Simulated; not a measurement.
# Calculated records

```xyz
5
Lattice="3.010 0.000 0.000 -1.505 2.607 0.000 0.000 0.000 39.032" Properties=species:S:1:pos:R:3 subject="The Ti2CO2 MXene monolayer between two gates" method="plane-wave DFT, PBE-D3(BJ), built-in PAW (and 1 further level or step)" program="unnamed code" settings_of_one_run="cutoff 420 eV, 54×54×1 k-mesh, Fermi-Dirac occupations, smearing width 0.02585 eV, 1 layers, stack Ti2CO2 MXene monolayer, gates two, alike, added electrons 0, distance from the layer to a gate 6 Å" cost="10 runs, 20 min in all on 4 threads of Arm Neoverse V1, shared host (the runs of this entry)" notes="This run has no spin polarisation, although Ti can carry a moment. The program’s warnings: xc potential rough in thin density. The MXene’s terminations sit over the metal atoms of its far layer; the site over carbon or nitrogen, which some compounds prefer, was not run." gap_with_uncharged_gates="0.308 eV" gate_voltage_at_15x1e13_holes_per_cm2="-8.22 V" fermi_level_shift_at_15x1e13_holes_per_cm2="-0.82 eV" gate_voltage_at_15x1e13_electrons_per_cm2="+7.49 V" fermi_level_shift_at_15x1e13_electrons_per_cm2="+0.26 eV" total_capacitance_near_11p5x1e13_holes_per_cm2="3.01 µF/cm²" mean_quantum_capacitance_near_11p5x1e13_holes_per_cm2="43 µF/cm²"
O     0.000    1.738   17.300
Ti    1.505    0.869   18.214
C     0.000    0.000   19.516
Ti    0.000    1.738   20.818
O     1.505    0.869   21.732
```

[Logs are printed without paths, hosts, clocks, repeated set-up lines and the standing remarks that a program may print on its own settings, such as how far it seeks lower states.]

[Hosts, paths, dates, database ids (printed as entryN), source tags and the programs' standing remarks are cut or masked in the printed files.]

[Maps of the electrostatic potential energy from the program leave out the sawtooth potential of an applied field or a dipole correction, so their vacuum need not be flat; planar profiles and work functions include it.]
